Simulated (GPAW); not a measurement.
## 2H-VOSe monolayer: dipole along the normal against field, fitted and tested on a withheld row

System: 2H-VOSe monolayer, 1 Se, 1 V and 1 O in the cell. Cell as run: a = 3.021, b = 3.021, c = 20.714 Å, angles 90.0, 90.0, 120.0°, 3 atoms. From the study “Screening of a field by 2H-VOSe monolayer”.

Method: GPAW, PAW setups; layer in a repeated cell with vacuum, relaxation of atoms and in-plane cell; induced dipole against applied field (GPAW 26.7.0). Settings shared by all rows: cutoff 500 eV. The relaxation of atoms and cell ran in a fully periodic cell without the dipole layer, so the atoms of this polar layer felt a small spurious field. One magnetic start was tried; another order may lie lower. The layer's cell and atoms come from the relaxation; spin-orbit coupling and temperature are left out.

The table, with one value held back:

| field (V/Å) | dipole along the normal (e·Å) |
| --- | --- |
| -0.2 | -0.09227 |
| -0.1 | -0.07283 |
| -0.05 | -0.06310 |
| 0 | -0.05358 |
| 0.05 | -0.04363 |
| 0.1 | -0.03389 |
| 0.2 | ? |
| 0.3 | 0.00518 |

What dipole along the normal should the row at field = 0.2 V/Å hold? Fit a suitable law to the other rows.

**Law.** In a weak field the induced dipole is proportional to the field, so the points should lie on a straight line whose intercept is the permanent dipole. In symbols, p = c0 + c1 F, with dipole along the normal in e·Å.

**Fit.** Least squares on 7 rows: the means are 0.0142857 for F and -0.0505886 for the value; the sums about the means are Sxx = 0.153571 and Sxy = 0.0299344. So c1 = Sxy/Sxx = 0.194921 and c0 = -0.0505886 − c1 × 0.0142857 = -0.0533732.

| field (V/Å) | computed | fit | computed − fit |
| --- | --- | --- | --- |
| -0.2 | -0.09227 | -0.092357 | 0.000087 |
| -0.1 | -0.07283 | -0.072865 | 0.000035 |
| -0.05 | -0.06310 | -0.063119 | 0.000019 |
| 0 | -0.05358 | -0.053373 | -0.000207 |
| 0.05 | -0.04363 | -0.043627 | -0.000003 |
| 0.1 | -0.03389 | -0.033881 | -0.000009 |
| 0.3 | 0.00518 | 0.005103 | 0.000077 |

The slope, 0.195 e Å²/V, is the response of the cell; times 14.40 eV Å it is a polarisability volume α of 2.81 Å³. Over the cell's area of 7.904 Å², 4πα/A = 4.46 Å, which in a slab model is d (1 − 1/ε).

**Prediction.** At field = 0.2 V/Å the law predicts -0.014389 e·Å. The computed value is -0.01437 e·Å, 0.000019 above the prediction. The row lies between fitted rows, so this is an interpolation. The miss is smaller than the rms residual of the fit, 0.000091.

Wall times in the study that this comes from, which may hold more runs than are used here (GPAW, whole script, PBE, spin-polarised, VSeO, 3 atoms, k-mesh 12×12, cutoff 500 eV): 8 runs, 71 s to 4.7 min each, on 1 thread of Arm Neoverse V1, shared host.

[Hosts, paths, dates, database ids (printed as entryN), source tags and the programs' standing remarks are cut or masked in the printed files.]
